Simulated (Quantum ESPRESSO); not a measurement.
# SiGe ([001] superlattice of 4 + 4 atomic layers, cell built by hand): band edges, effective masses and transport, part 5 of 8

Wanted: the gap, valleys, effective masses and constant-relaxation-time transport of SiGe ([001] superlattice of 4 + 4 atomic layers, cell built by hand).

Quantum ESPRESSO 7.5; DFT PBEsol, scalar-relativistic, plane waves, GBRV ultrasoft pseudopotentials.

So far, gap on the ground-state mesh (eV): step 2 (a first look on a coarse mesh) 0.418; step 3 (relaxing the structure) 0.257. The relaxed cell has a, b, c = 3.921, 3.919, 11.083 Å (conventional setting).

The structure was built from a prototype and need not be the compound's stable phase.

## (6) Bands along a path

The levels are followed along a path through the zone.

A path through the symmetry points, for the eye.

File bands.in:

```
 &control
  verbosity = 'high'
    calculation='bands',
    prefix='x',
    outdir='./tmp',
    pseudo_dir='./pseudo',
 /
 &system
  nbnd = 50
    ibrav=0,
    nat=8,
    ntyp=2,
    ecutwfc=45.0,
    ecutrho=270.0,
    occupations='fixed',
 /
 &electrons
  diago_full_acc = .true.
  diago_thr_init = 1.0d-9
    conv_thr=1.0d-12,
    mixing_beta=0.7,
    electron_maxstep=100,
 /
ATOMIC_SPECIES
 Si     28.0850  Si.upf
 Ge     72.6300  Ge.upf
CELL_PARAMETERS angstrom
     3.921081601    0.000000000    0.000000000
     0.000000000    3.918567901    0.000000000
     0.000000000    0.000000000   11.083198521
ATOMIC_POSITIONS crystal
 Si     0.750000000   0.000000000   0.819696602
 Si     0.750000000   0.500000000   0.939731862
 Si     0.250000000   0.500000000   0.060268138
 Si     0.250000000   0.000000000   0.180303398
 Ge     0.750000000   0.000000000   0.304957532
 Ge     0.750000000   0.500000000   0.435214360
 Ge     0.250000000   0.500000000   0.564785640
 Ge     0.250000000   0.000000000   0.695042468
K_POINTS crystal
 100
   0.000000000  0.000000000  0.000000000 1
   0.062500000  0.000000000  0.000000000 1
   0.125000000  0.000000000  0.000000000 1
   0.187500000  0.000000000  0.000000000 1
   0.250000000  0.000000000  0.000000000 1
   0.312500000  0.000000000  0.000000000 1
   0.375000000  0.000000000  0.000000000 1
   0.437500000  0.000000000  0.000000000 1
      [... 92 more points cut here ...]
```

Launch:

```sh
> OMP_NUM_THREADS=1 mpirun -n 4 pw.x -nk 4 -in bands.in > bands.out
```

Log:

```text
[banner, memory and clock lines left out]
Program PWSCF v.7.5

     Atomic positions and unit cell read from directory:
     ./tmp/x.save/

     Message from routine setup:
     using ibrav=0 with symmetry is DISCOURAGED, use correct ibrav instead

     G-vector sticks info

     bravais-lattice index     =            0
     lattice parameter (alat)  =       7.4098  a.u.
     unit-cell volume          =    1149.1983 (a.u.)^3
     number of atoms/cell      =            8
     number of atomic types    =            2
     number of electrons       =        72.00
     number of Kohn-Sham states=           50
     kinetic-energy cutoff     =      45.0000  Ry
     charge density cutoff     =     270.0000  Ry
     Exchange-correlation= SLA  PW   PSX  PSC
                           (   1   4  10   8   0   0   0)

     celldm(1)=   7.409770  celldm(2)=   0.000000  celldm(3)=   0.000000
     celldm(4)=   0.000000  celldm(5)=   0.000000  celldm(6)=   0.000000

     crystal axes: (cart. coord. in units of alat)
               a(1) = (   1.000000   0.000000   0.000000 )
               a(2) = (   0.000000   0.999359   0.000000 )
               a(3) = (   0.000000   0.000000   2.826567 )

     reciprocal axes: (cart. coord. in units 2 pi/alat)
               b(1) = (  1.000000  0.000000  0.000000 )
               b(2) = (  0.000000  1.000641  0.000000 )
               b(3) = (  0.000000  0.000000  0.353786 )

     PseudoPot. # 1 for Si read from file:
     ./pseudo/Si.upf
     Pseudo is Ultrasoft + core correction, Zval =  4.0
     Using radial grid of  899 points,  6 beta functions with:
                l(1) =   0
                l(2) =   0
                l(3) =   1
                l(4) =   1
                l(5) =   2
                l(6) =   2
     Q(r) pseudized with  8 coefficients,  rinner =    0.900   0.900   0.900
                                                       0.900   0.900

     PseudoPot. # 2 for Ge read from file:
     ./pseudo/Ge.upf
     Pseudo is Ultrasoft + core correction, Zval = 14.0
     Using radial grid of  873 points,  6 beta functions with:
                l(1) =   0
                l(2) =   0
                l(3) =   1
                l(4) =   1
                l(5) =   2
                l(6) =   2
     Q(r) pseudized with  8 coefficients,  rinner =    1.400   1.400   1.400
                                                       1.400   1.400

     atomic species   valence    mass     pseudopotential
     Si                4.00    28.08500     Si( 1.00)
     Ge               14.00    72.63000     Ge( 1.00)

      8 Sym. Ops., with inversion, found ( 4 have fractional translation)

   Cartesian axes

     site n.     atom                  positions (alat units)
         1        Si     tau(   1) = (   0.7500000   0.0000000   2.3169271  )
         2        Si     tau(   2) = (   0.7500000   0.4996795   2.6562147  )
         3        Si     tau(   3) = (   0.2500000   0.4996795   0.1703519  )
         4        Si     tau(   4) = (   0.2500000   0.0000000   0.5096396  )
         5        Ge     tau(   5) = (   0.7500000   0.0000000   0.8619828  )
         6        Ge     tau(   6) = (   0.7500000   0.4996795   1.2301624  )
         7        Ge     tau(   7) = (   0.2500000   0.4996795   1.5964043  )
         8        Ge     tau(   8) = (   0.2500000   0.0000000   1.9645839  )

   Crystallographic axes

     site n.     atom                  positions (cryst. coord.)
         1        Si     tau(   1) = (  0.7500000  0.0000000  0.8196966  )
         2        Si     tau(   2) = (  0.7500000  0.5000000  0.9397319  )
         3        Si     tau(   3) = (  0.2500000  0.5000000  0.0602681  )
         4        Si     tau(   4) = (  0.2500000  0.0000000  0.1803034  )
         5        Ge     tau(   5) = (  0.7500000  0.0000000  0.3049575  )
         6        Ge     tau(   6) = (  0.7500000  0.5000000  0.4352144  )
         7        Ge     tau(   7) = (  0.2500000  0.5000000  0.5647856  )
         8        Ge     tau(   8) = (  0.2500000  0.0000000  0.6950425  )

     number of k points=   100
                       cart. coord. in units 2pi/alat
        k(    1) = (   0.0000000   0.0000000   0.0000000), wk =   0.0200000
        k(    2) = (   0.0625000   0.0000000   0.0000000), wk =   0.0200000
        k(    3) = (   0.1250000   0.0000000   0.0000000), wk =   0.0200000
        k(    4) = (   0.1875000   0.0000000   0.0000000), wk =   0.0200000
        k(    5) = (   0.2500000   0.0000000   0.0000000), wk =   0.0200000
        k(    6) = (   0.3125000   0.0000000   0.0000000), wk =   0.0200000
        [...]

                       cryst. coord.
        k(    1) = (   0.0000000   0.0000000   0.0000000), wk =   0.0200000
        k(    2) = (   0.0625000   0.0000000   0.0000000), wk =   0.0200000
        k(    3) = (   0.1250000   0.0000000   0.0000000), wk =   0.0200000
        k(    4) = (   0.1875000   0.0000000   0.0000000), wk =   0.0200000
        k(    5) = (   0.2500000   0.0000000   0.0000000), wk =   0.0200000
        k(    6) = (   0.3125000   0.0000000   0.0000000), wk =   0.0200000
        [...]

     Dense  grid:    86217 G-vectors     FFT dimensions: (  40,  40, 120)

     Smooth grid:    46865 G-vectors     FFT dimensions: (  32,  32,  90)

     Dynamical RAM for                 wfc:       4.47 MB

     Dynamical RAM for     wfc (w. buffer):       4.47 MB

     Dynamical RAM for           str. fact:       2.63 MB

     Dynamical RAM for           local pot:       0.00 MB

     Dynamical RAM for          nlocal pot:      12.87 MB

     Dynamical RAM for                qrad:       2.64 MB

     Dynamical RAM for          rho,v,vnew:       8.34 MB

     Dynamical RAM for           G-vectors:       5.29 MB

     Dynamical RAM for          h,s,v(r/c):       0.46 MB

     Dynamical RAM for          <psi|beta>:       0.11 MB

     Dynamical RAM for                 psi:       8.94 MB

     Dynamical RAM for                hpsi:       8.94 MB

     Dynamical RAM for                spsi:       8.94 MB

     Dynamical RAM for      wfcinit/wfcrot:       9.00 MB

     Dynamical RAM for           addusdens:      63.48 MB

     The potential is recalculated from file :
     ./tmp/x.save/charge-density

     Starting wfcs are   52 randomized atomic wfcs

     Band Structure Calculation
     Davidson diagonalization with overlap

     Computing kpt #:     1  of    25 on this pool

     Computing kpt #:     2  of    25 on this pool

     Computing kpt #:     3  of    25 on this pool

     Computing kpt #:     4  of    25 on this pool

     Computing kpt #:     5  of    25 on this pool

     Computing kpt #:     6  of    25 on this pool

     Computing kpt #:     7  of    25 on this pool

     Computing kpt #:     8  of    25 on this pool

     Computing kpt #:     9  of    25 on this pool

     Computing kpt #:    10  of    25 on this pool

     Computing kpt #:    11  of    25 on this pool

     Computing kpt #:    12  of    25 on this pool

     Computing kpt #:    13  of    25 on this pool

     Computing kpt #:    14  of    25 on this pool

     Computing kpt #:    15  of    25 on this pool

     Computing kpt #:    16  of    25 on this pool

     Computing kpt #:    17  of    25 on this pool

     Computing kpt #:    18  of    25 on this pool

     Computing kpt #:    19  of    25 on this pool

     Computing kpt #:    20  of    25 on this pool

     Computing kpt #:    21  of    25 on this pool

     Computing kpt #:    22  of    25 on this pool

     Computing kpt #:    23  of    25 on this pool

     Computing kpt #:    24  of    25 on this pool

     Computing kpt #:    25  of    25 on this pool

     ethr =  1.00E-09,  avg # of iterations = 34.0

     End of band structure calculation

          k = 0.0000 0.0000 0.0000 (  5885 PWs)   bands (ev):

   -17.2608 -17.2524 -17.2297 -17.2150 -17.2010 -17.1611 -17.1163 -17.1135
   -17.0838 -17.0619 -17.0535 -17.0226 -17.0136 -17.0083 -16.9690 -16.9574
   -16.9496 -16.9326 -16.9313 -16.9047  -5.1545  -4.0792  -3.9563  -1.0841
    -0.9995   3.1624   3.2780   4.2602   4.2802   5.2931   5.3241   5.3631
     5.4237   7.3006   7.3491   7.3802   7.7167   7.8297   8.3423   8.5602
     8.8836   9.8325   9.8332   9.9263  10.3209  10.3790  13.0596  13.0954
    13.0965  13.1337

          k = 0.0625 0.0000 0.0000 (  5841 PWs)   bands (ev):

   -17.2619 -17.2524 -17.2305 -17.2151 -17.1977 -17.1599 -17.1167 -17.1130
   -17.0844 -17.0621 -17.0536 -17.0218 -17.0145 -17.0081 -16.9702 -16.9573
   -16.9531 -16.9315 -16.9286 -16.9047  -5.1218  -4.0502  -3.9259  -1.0482
    -1.0176   3.0404   3.1556   4.0979   4.2872   5.2503   5.2605   5.3130
     5.4456   6.8809   7.1541   7.3619   7.7828   8.1155   8.5723   8.7240
     9.1669   9.8680   9.8699  10.1398  10.4329  10.5060  12.7620  12.8010
    12.9834  12.9920

          k = 0.1250 0.0000 0.0000 (  5830 PWs)   bands (ev):

   -17.2641 -17.2524 -17.2326 -17.2155 -17.1894 -17.1564 -17.1181 -17.1113
   -17.0861 -17.0627 -17.0538 -17.0194 -17.0175 -17.0079 -16.9735 -16.9598
   -16.9569 -16.9287 -16.9244 -16.9048  -5.0242  -3.9644  -3.8354  -1.0800
    -0.9409   2.6842   2.7964   3.6918   4.3674   5.0891   5.1549   5.3707
[...]
12.6801  12.7065

          k = 0.1875 0.0000 0.0000 (  5844 PWs)   bands (ev):

[...]
5.4602   5.6117   6.2146   7.2037   8.0872   9.1102   9.3580   9.5453
    10.0756  10.1443  10.2336  11.0155  11.0457  11.8190  12.0647  12.0999
    12.2629  12.3075

     [... levels at further points cut ...]
          k = 0.5000 0.5003 0.1769 (  5864 PWs)   bands (ev):

   -17.2628 -17.2628 -17.2175 -17.2175 -17.1245 -17.1245 -17.1153 -17.1153
   -17.0631 -17.0631 -17.0339 -17.0339 -17.0204 -17.0204 -17.0199 -17.0199
   -16.9426 -16.9426 -16.9055 -16.9055  -1.3586  -1.3586  -1.2713  -1.2713
    -0.6878  -0.6878  -0.6231  -0.6231   3.7145   3.7145   3.7205   3.7205
     3.8956   3.8956   3.8982   3.8982   8.9232   8.9232   9.0748   9.0748
     9.3536   9.3536   9.5465   9.5465  14.7811  14.7811  15.0107  15.0107
    15.0642  15.0642

     XML data file, pseudopotentials, collected wavefunctions
```

The job ended after 95 s (4 MPI ranks of Arm Neoverse V1, shared host; peak memory 0.12 GiB; 6.3 min of CPU time).

Electronic bands along the path, in eV, zero at the Fermi or highest occupied level of the dense run; v1 is the highest filled band, c1 the lowest empty one:

| point | v4 | v3 | v2 | v1 | c1 | c2 | c3 | c4 |
| --- | --- | --- | --- | --- | --- | --- | --- | --- |
| Γ | -1.96 | -0.08 | -0.03 | 0.00 | 0.34 | 0.45 | 0.96 | 1.18 |
| halfway | -1.81 | -1.77 | -1.64 | -0.33 | 0.91 | 1.81 | 1.96 | 2.22 |
| X | -1.37 | -1.37 | -1.10 | -1.10 | 0.73 | 0.73 | 1.99 | 1.99 |
| halfway | -2.88 | -2.88 | -2.31 | -2.31 | 1.78 | 1.78 | 2.28 | 2.28 |
| S | -3.04 | -3.04 | -3.03 | -3.03 | 0.58 | 0.58 | 0.58 | 0.58 |
| halfway | -2.93 | -2.87 | -2.32 | -2.31 | 1.77 | 1.78 | 2.29 | 2.38 |
| Y | -1.38 | -1.37 | -1.36 | -1.08 | 0.70 | 0.75 | 1.99 | 2.14 |
| halfway | -1.77 | -1.76 | -1.72 | -0.36 | 0.98 | 1.85 | 1.86 | 2.25 |
| Γ | -1.96 | -0.08 | -0.03 | 0.00 | 0.34 | 0.45 | 0.96 | 1.18 |
| halfway | -1.50 | -0.71 | -0.31 | -0.28 | 0.28 | 0.45 | 1.05 | 1.41 |
| Z | -1.06 | -1.03 | -0.76 | -0.70 | 0.26 | 0.40 | 1.41 | 1.48 |
| halfway | -1.05 | -0.90 | -0.88 | -0.64 | 0.94 | 1.02 | 1.50 | 1.66 |
| U | -1.75 | -1.75 | -1.10 | -1.10 | 1.65 | 1.65 | 1.82 | 1.82 |
| halfway | -2.41 | -2.41 | -2.33 | -2.33 | 1.17 | 1.17 | 1.51 | 1.51 |
| R | -3.48 | -3.48 | -3.48 | -3.48 | 1.54 | 1.54 | 1.70 | 1.70 |
| halfway | -2.38 | -2.37 | -2.37 | -2.37 | 1.07 | 1.14 | 1.55 | 1.59 |
| T | -1.76 | -1.47 | -1.42 | -1.09 | 1.71 | 1.72 | 1.73 | 1.89 |
| halfway | -1.03 | -0.91 | -0.85 | -0.72 | 1.06 | 1.11 | 1.41 | 1.53 |
| Z | -1.06 | -1.03 | -0.76 | -0.70 | 0.26 | 0.40 | 1.41 | 1.48 |
| jump to X | -1.37 | -1.37 | -1.10 | -1.10 | 0.73 | 0.73 | 1.99 | 1.99 |
| halfway | -1.75 | -1.75 | -1.10 | -1.10 | 1.14 | 1.14 | 1.96 | 1.96 |
| U | -1.75 | -1.75 | -1.10 | -1.10 | 1.65 | 1.65 | 1.82 | 1.82 |
| jump to Y | -1.38 | -1.37 | -1.36 | -1.08 | 0.70 | 0.75 | 1.99 | 2.14 |
| halfway | -1.76 | -1.49 | -1.40 | -1.09 | 1.11 | 1.16 | 1.96 | 2.10 |
| T | -1.76 | -1.47 | -1.42 | -1.09 | 1.71 | 1.72 | 1.73 | 1.89 |
| jump to S | -3.04 | -3.04 | -3.03 | -3.03 | 0.58 | 0.58 | 0.58 | 0.58 |

The path shows an indirect gap of 0.26 eV (valence top at Γ, conduction bottom at Z). The least direct gap is 0.34 eV.

[end of part 5 of 8]

[Launcher and loader lines and one remark on files are left out of these logs.]

[Logs are printed without paths, hosts, clocks, repeated set-up lines and the standing remarks that a program may print on its own settings, such as how far it seeks lower states.]

[Hosts, paths, dates, database ids (printed as entryN), source tags and the programs' standing remarks are cut or masked in the printed files.]
